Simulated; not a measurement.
# Simulated STM of Au(110)-(3x1)-Tl surface alloy, part 2 of 4

Aim: Tersoff-Hamann images and vacuum spectra of Au(110)-(3x1)-Tl surface alloy.

Plane-wave DFT, PBEsol, built-in PAW (the session's first sound run).

So far, work function, upper face (eV): step 2 (relaxation) 4.49.

## Step 3: Band densities for the images

This step: plane-wave DFT, PBEsol, built-in PAW; Tersoff-Hamann images.

In the Tersoff-Hamann model the current follows the density of the states between the Fermi level and the bias, at the tip's place. That density is a faint tail, so the mesh is dense, empty bands are added and converged tightly, and narrow windows give the spectrum.

File input.yaml:

```yaml
crystal:
  lattice:
    - [4.08, 0.0, 0.0]
    - [0.0, 8.6549870017, 0.0]
    - [0.0, 0.0, 23.2139913345]
  atoms:
    - { symbol: Au, position: [0.0, 1.7e-09, 0.3661584894] }
    - { symbol: Au, position: [0.0, 0.3333333317, 0.3661584894] }
    - { symbol: Au, position: [0.0, 0.6666666667, 0.3661584894] }
    - { symbol: Au, position: [0.5, 0.1666666667, 0.4282976456] }
    - { symbol: Au, position: [0.5, 0.5000000017, 0.4282976456] }
    - { symbol: Au, position: [0.5, 0.8333333317, 0.4282976456] }
    - { symbol: Au, position: [0.0, -0.0001980375, 0.4887413816] }
    - { symbol: Au, position: [0.0, 0.3335313709, 0.4887413816] }
    - { symbol: Au, position: [0.0, 0.6666666667, 0.4931456182] }
    - { symbol: Au, position: [0.5, 0.1666666667, 0.5554650502] }
    - { symbol: Au, position: [0.5, 0.5011379419, 0.5554766716] }
    - { symbol: Au, position: [0.5, 0.8321953915, 0.5554766716] }
    - { symbol: Au, position: [0.0, 0.0010984159, 0.6095772348] }
    - { symbol: Au, position: [0.0, 0.3322349174, 0.6095772348] }
    - { symbol: Tl, position: [0.0, 0.6666666667, 0.6354892347] }
kpoints:
  mp_grid: { grid: [14, 8, 1] }
hamiltonian:
  xc: pbesol
scf:
  occupations: { method: fermi_dirac, width: 0.05 }
  convergence: { dr2_threshold: 1.0e-09 }
  n_extra_bands: 30
efield:
  axis: 3
  dipole_correction: true
  ramp_position: 0.97
  ramp_width: 0.06
output:
  band_densities:
    - { e_range: [-0.05, 0] }
    - { e_range: [-0.4, 0] }
    - { e_range: [-1.2, 0] }
    - { e_range: [0, 0.05] }
    - { e_range: [0, 0.4] }
    - { e_range: [0, 1.2] }
    - { e_range: [-2.0, -1.8] }
    - { e_range: [-1.8, -1.6] }
    - { e_range: [-1.6, -1.4] }
    - { e_range: [-1.4, -1.2] }
    - { e_range: [-1.2, -1.0] }
    - { e_range: [-1.0, -0.8] }
    - { e_range: [-0.8, -0.6] }
    - { e_range: [-0.6, -0.4] }
    - { e_range: [-0.4, -0.2] }
    - { e_range: [-0.2, 0.0] }
    - { e_range: [0.0, 0.2] }
    - { e_range: [0.2, 0.4] }
    - { e_range: [0.4, 0.6] }
    - { e_range: [0.6, 0.8] }
    - { e_range: [0.8, 1.0] }
    - { e_range: [1.0, 1.2] }
    - { e_range: [1.2, 1.4] }
    - { e_range: [1.4, 1.6] }
    - { e_range: [1.6, 1.8] }
    - { e_range: [1.8, 2.0] }
  band_residual_tolerance: 0.0001
  dos: { projected: true, e_range: [-5, 4] }
  write_potential: true
  write_density: true
  volumetric_format: npy
```

Launch:

```console
> dft run input.yaml --threads 4 --pin off --max-ram 12288MiB --backend cpu --events-out ev --progress --plain --runs-dir out
```

Numbers of over 12 decimals in the logs are rounded to 6 here.

The log of the run:

```text
[...]
Crystal: 15 atoms, lattice volume = 819.741 Å³
Basis set: ecut = 420 eV, 15949 PW (Γ)
Bands: 170, of which v1, the nominal top of the filled ones, is band 140 counted from 1 (139 counted from 0)
Symmetry: 4 space group operations
[...]
k-points: 40 of 112
[...]
SCF iter   1: F=—  HF=-193390.282185 eV  |F-HF|=—  |Δ(HF+E_count)|=         —  Δρ=4.09e-3  dr2=3.67e-1  ethr=1.77e-3  p=0.082 e·Å  D=1.81e-2 V/Å  ΔV_dip=-0.42 eV  dr2_dipole=4.51e-2  V_vac-E_F(+/−)=4.33/4.75 eV  ⟨swp⟩=8.1  Hψ=30021  notcnv=0  defer=458
[...]
SCF iter  10: F=-193390.244400 eV  HF=-193390.244400 eV  |F-HF|=6.98e-10  |Δ(HF+E_count)|=   4.07e-9  Δρ=2.00e-7  dr2=3.43e-10  ethr=1.00e-12  p=0.113 e·Å  D=2.50e-2 V/Å  ΔV_dip=-0.58 eV  dr2_dipole=3.12e-11  V_vac-E_F(+/−)=4.47/5.05 eV  ⟨swp⟩=22.4  Hψ=33826  notcnv=0
SCF 1 converged in 10 iterations: F = -193390.244400 eV  dr2 = 3.43e-10
[...]
WARN: The output density's exchange-correlation potential varies sharply where the density is thin. Do not read a vacuum level from v_tot or v_xc, or from such a field of the output density. On a cell that repeats whose density bears no net charge and no dipole along the vacuum's axis use v_es (v_loc + v_h of the components); under efield.dipole_correction with no amplitude use v_es + v_field, which holds any externa [...]
SCF converged after 10 iterations
Free energy (F): -193390.244400 eV
[...]
Internal energy: -193390.195409 eV  (E = F + TS)
E sigma→0 (E₀):  -193390.219904 eV
Entropy (-TS):   -0.048991 eV (-3.266 meV/atom)
Fermi energy:    3.034477 eV
Dipole field:    D = 0.024973 V/Å  (p = 0.113132 e·Å, saw-weighted, corrected)
Work function:   Φ+ = 4.4738 eV   Φ− = 5.0536 eV
[...]
--- Band table (eV; the first three rows and the last of 40) ---
  k-point 0: bands = [... 136 lower, 1.4120, 1.5033, 2.3113, 2.6644, 3.1930, 4.7141, 5.2884, 5.3802, ... 26 higher]
  k-point 1: bands = [... 136 lower, 1.4390, 1.4635, 2.2036, 2.7945, 3.3003, 4.5676, 5.2463, 5.4015, ... 26 higher]
  k-point 2: bands = [... 136 lower, 1.6037, 1.9865, 2.0538, 2.9740, 3.6380, 4.2446, 4.5208, 5.4129, ... 26 higher]
  k-point 39: bands = [... 136 lower, 2.1714, 2.5473, 2.6389, 2.8971, 3.1384, 3.5168, 3.9116, 4.2413, ... 26 higher]
--- Band densities, each state counted as filled ---
  window                                       electrons  max residual (eV)  cut levels
  e_range: [-0.05, 0]                           0.446429             3.8e-6           0
  e_range: [-0.4, 0]                            2.089286             3.8e-6           0
  e_range: [-1.2, 0]                            5.928571             3.8e-6           0
  e_range: [0, 0.05]                            0.214286             4.1e-6           0
  e_range: [0, 0.4]                             2.142857             4.9e-5           0
  e_range: [0, 1.2]                             6.017857             4.9e-5           0
  e_range: [-2, -1.8]                           6.857143             1.5e-6           0
  e_range: [-1.8, -1.6]                         5.214286             1.5e-6           0
  e_range: [-1.6, -1.4]                         1.321429             1.6e-6           0
  e_range: [-1.4, -1.2]                         1.125000             1.3e-6           0
  e_range: [-1.2, -1]                           0.892857             2.0e-6           0
  e_range: [-1, -0.8]                           1.089286             1.5e-6           0
  e_range: [-0.8, -0.6]                         0.928571             1.4e-6           0
  e_range: [-0.6, -0.4]                         0.928571             2.2e-6           0
  e_range: [-0.4, -0.2]                         0.910714             2.1e-6           0
  e_range: [-0.2, 0]                            1.178571             3.8e-6           0
  e_range: [0, 0.2]                             1.071429             4.8e-5           0
  e_range: [0.2, 0.4]                           1.071429             4.9e-5           0
  e_range: [0.4, 0.6]                           0.892857             3.4e-5           0
  e_range: [0.6, 0.8]                           1.035714             2.9e-5           0
  e_range: [0.8, 1]                             0.892857             2.5e-5           0
  e_range: [1, 1.2]                             1.053571             2.5e-5           0
  e_range: [1.2, 1.4]                           1.125000             2.4e-5           0
  e_range: [1.4, 1.6]                           1.339286             2.7e-5           0
  e_range: [1.6, 1.8]                           1.053571             2.8e-5           0
  e_range: [1.8, 2]                             0.964286             2.8e-5           0
```

Run time: 4.9 min. Hardware: 4 threads of Arm Neoverse V1, shared host; peak memory 6.6 GiB.

This step gave:

```
energy at zero smearing        : -193390.2199 eV
work function, upper face      : 4.474 eV
work function, lower face      : 5.054 eV
dipole along the normal        : 0.1131 e·Å
decay constant at -0.05 V      : 1.128 Å⁻¹
decay constant at -0.4 V       : 1.185 Å⁻¹
decay constant at -1.2 V       : 1.237 Å⁻¹
decay constant at +0.05 V      : 1.337 Å⁻¹
decay constant at +0.4 V       : 1.087 Å⁻¹
decay constant at +1.2 V       : 1.073 Å⁻¹
step between the vacuum levels : -0.5797 eV
```

Tip height over the top atom over a1 and a2. Constant current at the density 2.762e-06 e/Å^3, sample bias +0.05 V.

Values in Å, 12 rows by 16 columns, each cell a mean:
```
2.95 2.92 2.87 2.79 2.68 2.54 2.38 2.25 2.22 2.30 2.45 2.61 2.73 2.83 2.90 2.94
3.21 3.18 3.13 3.03 2.90 2.72 2.50 2.30 2.24 2.38 2.61 2.81 2.97 3.08 3.16 3.20
3.47 3.44 3.39 3.30 3.16 2.96 2.69 2.35 2.22 2.50 2.83 3.06 3.23 3.35 3.42 3.46
3.58 3.56 3.51 3.42 3.28 3.08 2.79 2.36 2.18 2.57 2.94 3.18 3.35 3.46 3.54 3.57
3.55 3.53 3.47 3.38 3.25 3.05 2.76 2.36 2.20 2.55 2.91 3.15 3.32 3.43 3.50 3.54
3.38 3.36 3.30 3.21 3.07 2.88 2.62 2.33 2.24 2.46 2.75 2.98 3.14 3.26 3.33 3.37
3.09 3.06 3.01 2.92 2.79 2.63 2.44 2.27 2.23 2.34 2.53 2.71 2.86 2.97 3.04 3.08
2.88 2.86 2.81 2.73 2.63 2.50 2.36 2.24 2.21 2.29 2.42 2.56 2.68 2.77 2.83 2.87
2.80 2.78 2.73 2.67 2.58 2.47 2.35 2.25 2.23 2.29 2.40 2.52 2.62 2.70 2.76 2.79
2.77 2.75 2.71 2.65 2.57 2.46 2.36 2.27 2.25 2.31 2.41 2.51 2.61 2.68 2.74 2.76
2.78 2.76 2.72 2.66 2.57 2.46 2.35 2.26 2.24 2.30 2.40 2.52 2.61 2.69 2.74 2.77
2.82 2.80 2.75 2.68 2.59 2.47 2.35 2.24 2.22 2.29 2.41 2.53 2.64 2.72 2.78 2.81
```
Columns: a1 from 0 to 0.967; rows upwards: a2 from 0 to 0.967.

Tip height over the top atom over a1 and a2. Constant current at the density 8.298e-06 e/Å^3, sample bias +1.2 V.

Ten even steps from '0' (4.11 Å) to '9' (4.76 Å), each cell a mean:
```
555555444433333333333444455555
666666555544444444444555566666
777777666655555555555666677777
888888777766666666666777788888
999988887777766666777778888999
999999988887777777778888999999
999999998888777777788889999999
999999998888777777788889999999
999999888877777777777888899999
999888887777766666777778888899
888887777666666566666677778888
777776666555554445555566667777
666666555544444344444555566666
555555444433333233333444455555
444444333322221112222333344444
333333322211111111111222333333
333332221111000000011112223333
333222211100000000000111222233
333222211100000000000111222233
333332222111000000011122223333
443333322221111111112222333334
444444333322221112222333344444
```
Columns: a1 from 0 to 0.967; rows upwards: a2 from 0 to 0.967.

Tip height over the top atom over a1 and a2. Constant current at the density 3.999e-05 e/Å^3, sample bias -0.4 V.

Values in Å, 12 rows by 16 columns, each cell a mean:
```
2.86 2.85 2.82 2.78 2.73 2.67 2.61 2.57 2.56 2.59 2.64 2.70 2.76 2.80 2.84 2.86
3.10 3.09 3.06 3.02 2.97 2.91 2.85 2.81 2.80 2.82 2.87 2.93 2.99 3.04 3.08 3.10
3.36 3.35 3.32 3.28 3.23 3.17 3.11 3.07 3.06 3.09 3.14 3.20 3.26 3.30 3.34 3.36
3.48 3.47 3.44 3.40 3.35 3.29 3.24 3.20 3.19 3.21 3.26 3.32 3.38 3.42 3.46 3.48
3.45 3.44 3.41 3.37 3.32 3.26 3.20 3.16 3.15 3.18 3.23 3.29 3.34 3.39 3.43 3.45
3.28 3.26 3.24 3.19 3.14 3.08 3.02 2.98 2.97 3.00 3.05 3.11 3.16 3.21 3.25 3.27
2.99 2.98 2.95 2.91 2.86 2.80 2.74 2.70 2.69 2.72 2.77 2.82 2.88 2.93 2.97 2.99
2.80 2.78 2.76 2.71 2.66 2.60 2.54 2.50 2.49 2.51 2.56 2.63 2.68 2.73 2.77 2.79
2.64 2.63 2.60 2.55 2.49 2.42 2.34 2.29 2.28 2.31 2.38 2.45 2.52 2.57 2.61 2.64
2.52 2.50 2.47 2.41 2.34 2.26 2.17 2.11 2.09 2.14 2.21 2.30 2.38 2.44 2.48 2.51
2.56 2.54 2.51 2.46 2.39 2.31 2.23 2.17 2.16 2.20 2.27 2.35 2.42 2.48 2.53 2.55
2.70 2.69 2.66 2.61 2.55 2.49 2.42 2.38 2.36 2.39 2.45 2.52 2.58 2.64 2.68 2.70
```
Columns: a1 from 0 to 0.967; rows upwards: a2 from 0 to 0.967.

Tip height over the top atom over a1 and a2. Constant current at the density 2.142e-06 e/Å^3, sample bias -1.2 V.

Ten even steps from '_' (4.24 Å) to '@' (4.78 Å), each cell a mean:
```
------------::::::::......................::::::::----------
==========--------::::::::::::::::::::::::::--------========
++++++++++++========----------------------========++++++++++
######**********++++++==================++++++**********####
%%%%%%%%%%########******++++++++++++++******########%%%%%%%%
@@@@@@@@@@%%%%%%%%######**************######%%%%%%%%@@@@@@@@
@@@@@@@@@@@@@@%%%%%%######################%%%%%%@@@@@@@@@@@@
@@@@@@@@@@@@@@%%%%%%######################%%%%%%@@@@@@@@@@@@
@@@@@@@@@@%%%%%%########**************########%%%%%%@@@@@@@@
%%%%%%%%%%######********++++++++++++++********######%%%%%%%%
######**********++++++==================++++++**********####
++++++++++========----------::::::----------========++++++++
========----------::::::::::::..::::::::::::----------======
----------::::::::::......................::::::::::--------
::::::::::::::..........______________..........::::::::::::
::::::::::::..........__________________..........::::::::::
::::::::..........__________________________..........::::::
::::::............__________________________............::::
::::::............__________________________............::::
::::::::..........__________________________..........::::::
::::::::::::..........__________________..........::::::::::
::::::::::::::..........______________..........::::::::::::
```
Columns: a1 from 0 to 0.967; rows upwards: a2 from 0 to 0.967.

Density over a1 and a2. Constant height 4.5 Å over the top atom, sample bias +0.4 V.

Ten even steps from '0' (1.04 × 1e-6 e/Å³) to '9' (7.02 × 1e-6 e/Å³), each cell a mean:
```
222221111111111111111111112222
333322222222222222222222222333
444444333333333233333333344444
666555555444444444444455555566
777777666655555555555666677777
999888877766666666666777888899
999999888777666666677788899999
999999888777666666677788899999
998888877766666666666777888889
777777666655555555555666677777
666555554444444444444445555566
444443333333322222333333334444
333222222222222222222222222233
222211111111111111111111111222
111111110000000000000001111111
000000000000000000000000000000
000000000000000000000000000000
000000000000000000000000000000
000000000000000000000000000000
000000000000000000000000000000
000000000000000000000000000000
111111111000000000000011111111
```
Columns: a1 from 0 to 0.967; rows upwards: a2 from 0 to 0.967.

Local density of states 4 A over the top atom against energy, zero at the Fermi level; values in e/(Å³ eV):

```csv
energy (eV),mean over the cell,over Tl (atom 15),over Au (atom 13)
-1.90,5.7e-6,1.8e-5,3.5e-6
-1.70,6.2e-6,1.8e-5,3.5e-6
-1.50,2.6e-6,7.4e-6,1.8e-6
-1.30,3.4e-6,1.0e-5,2.4e-6
-1.10,3.1e-6,2.6e-6,4.4e-6
-0.90,5.6e-6,7.4e-6,6.4e-6
-0.70,4.3e-6,7.3e-6,4.6e-6
-0.50,5.2e-6,1.6e-5,3.8e-6
-0.30,5.3e-6,1.4e-5,4.0e-6
-0.10,1.4e-5,4.0e-5,6.0e-6
-0.03,2.3e-5,5.8e-5,1.1e-5
0.03,3.9e-6,1.8e-5,2.9e-6
0.10,2.2e-5,6.4e-5,1.1e-5
0.30,2.4e-5,5.5e-5,1.7e-5
0.50,1.6e-5,3.6e-5,1.4e-5
0.70,2.2e-5,4.4e-5,2.1e-5
0.90,1.0e-5,2.0e-5,1.1e-5
1.10,2.8e-5,3.4e-5,3.2e-5
1.30,4.4e-5,4.7e-5,5.6e-5
1.50,4.4e-5,7.0e-5,4.8e-5
1.70,4.6e-5,1.1e-4,3.9e-5
1.90,3.8e-5,1.0e-4,2.1e-5
```

States from -1.2 to 0 eV. Planar mean of the window's density against height over the top atom:

```csv
height over the top atom (Å),planar mean of the window's density (e/Å³)
1.50,0.00295
1.75,0.00171
2.00,9.6e-4
2.25,5.3e-4
2.50,2.9e-4
2.75,1.6e-4
3.00,8.7e-5
3.25,4.7e-5
3.50,2.6e-5
3.75,1.4e-5
4.00,7.4e-6
4.25,4.0e-6
4.50,2.1e-6
4.75,1.2e-6
5.00,6.2e-7
5.25,3.4e-7
5.50,1.8e-7
5.75,9.8e-8
6.00,5.3e-8
6.25,2.9e-8
6.50,1.6e-8
6.75,8.6e-9
```

Projected DOS per atom over height of the atomic layer and energy from the Fermi level. Layers: Au3 Au3 Au3 Au3 Au2 Tl from below.

Ten even steps from '_' (0.12 states/eV) to '@' (3.48 states/eV), each cell a mean:
```
__________..
__________..
__________::
__________::
__________..
__________..
__________..
__________..
__________..
__________..
__________..
__________..
____________
::::::....__
@@##**==++..
@@++==**%%__
%%++++**##__
%%==++++%%..
**--++==**__
##******##__
++++++**++__
==##++##**__
```
Columns: height of the atomic layer (Å) from 8.5 to 14.8 (not evenly spaced); rows upwards: energy from the Fermi level (eV) from -4.97 to 3.92.

Band density in the cb plane at fractional x = 0.000, with atoms of Au and Tl within 0.2 Å of it.

Values in units of 1e-3 Å⁻³, 12 rows by 16 columns, each cell a mean:
```
0.5 1.5 2.9 0.4 2.1 3.4 0.6 2.8 2.5 0.7 0.1 0.0 0.0 0.0 0.0 0.0
0.3 1.0 0.8 0.4 1.0 1.0 0.6 1.3 1.9 0.8 0.1 0.0 0.0 0.0 0.0 0.0
0.4 1.2 1.2 0.4 0.9 1.3 0.7 1.0 1.7 1.4 0.3 0.0 0.0 0.0 0.0 0.0
0.7 1.9 4.2 0.5 1.8 4.7 0.8 0.4 1.7 1.6 0.4 0.0 0.0 0.0 0.0 0.0
0.6 1.7 3.1 0.4 1.6 3.7 0.8 0.5 1.5 1.6 0.4 0.0 0.0 0.0 0.0 0.0
0.4 1.1 0.9 0.4 0.8 1.0 0.7 1.2 1.9 1.2 0.2 0.0 0.0 0.0 0.0 0.0
0.4 1.1 1.1 0.4 1.2 1.2 0.6 1.3 1.9 0.7 0.1 0.0 0.0 0.0 0.0 0.0
0.5 1.8 3.9 0.5 2.6 4.4 0.6 3.9 2.8 0.6 0.1 0.0 0.0 0.0 0.0 0.0
0.5 1.9 2.9 0.4 2.6 3.0 0.7 2.8 1.6 0.4 0.0 0.0 0.0 0.0 0.0 0.0
0.3 1.2 1.1 0.4 0.9 0.9 0.7 1.0 0.8 0.2 0.0 0.0 0.0 0.0 0.0 0.0
0.4 1.3 1.3 0.4 1.1 1.2 0.7 1.1 1.0 0.2 0.0 0.0 0.0 0.0 0.0 0.0
0.6 2.1 3.9 0.5 3.2 3.9 0.6 3.8 2.1 0.5 0.0 0.0 0.0 0.0 0.0 0.0
```
Columns run along c (16.0 Å, from fractional 0.28 to 0.97 of the cell), rows up along b (8.7 Å). Atoms in or near the plane, at fractional coordinates: Au at (0.37, 0.00), Au at (0.37, 0.33), Au at (0.37, 0.67), Au at (0.49, 0.00), Au at (0.49, 0.33), Au at (0.49, 0.67), Au at (0.61, 0.00), Au at (0.61, 0.33), Tl at (0.64, 0.67).

Band density in the cb plane at fractional x = 0.000, with atoms of Au and Tl within 0.2 Å of it.

Ten steps, logarithmic in the rise over the least value, from '0' (0.000 Å⁻³) to '9' (0.054 Å⁻³), each cell a mean:
```
24566897534678986336798765321000000000000000
23555785433557765334667654321000000000000000
23455554333445544334555554321000000000000000
12345554323344444334455554321100000000000000
12345554333345554433445565432100000000000000
13455775433456765443345566543100000000000000
23455785423458875443235556653210000000000000
23455896423459985443235346653210000000000000
23455785323457875443335556653210000000000000
13455675433456655443345666543100000000000000
12345554333344544434445565432100000000000000
12345554323344444334455554321000000000000000
23455665333455554334555554321000000000000000
23565786433567775335677654321000000000000000
24576897634679986336898765321000000000000000
24677997634689876336898765321000000000000000
24566785434578764336776664310000000000000000
23456665433456543334555543210000000000000000
23455655433344433233444443210000000000000000
23455655433344433233444443210000000000000000
23566675433456643335665553210000000000000000
24566886434678765336886664310000000000000000
24677998634789986336898765321000000000000000
```
Columns run along c (16.0 Å, from fractional 0.28 to 0.97 of the cell), rows up along b (8.7 Å). Atoms in or near the plane, at fractional coordinates: Au at (0.37, 0.00), Au at (0.37, 0.33), Au at (0.37, 0.67), Au at (0.49, 0.00), Au at (0.49, 0.33), Au at (0.49, 0.67), Au at (0.61, 0.00), Au at (0.61, 0.33), Tl at (0.64, 0.67).

(Part 2 of 4 ends here.)

[Logs are printed without paths, hosts, clocks, repeated set-up lines and the standing remarks that a program may print on its own settings, such as how far it seeks lower states.]

[Hosts, paths, dates, database ids (printed as entryN), source tags and the programs' standing remarks are cut or masked in the printed files.]
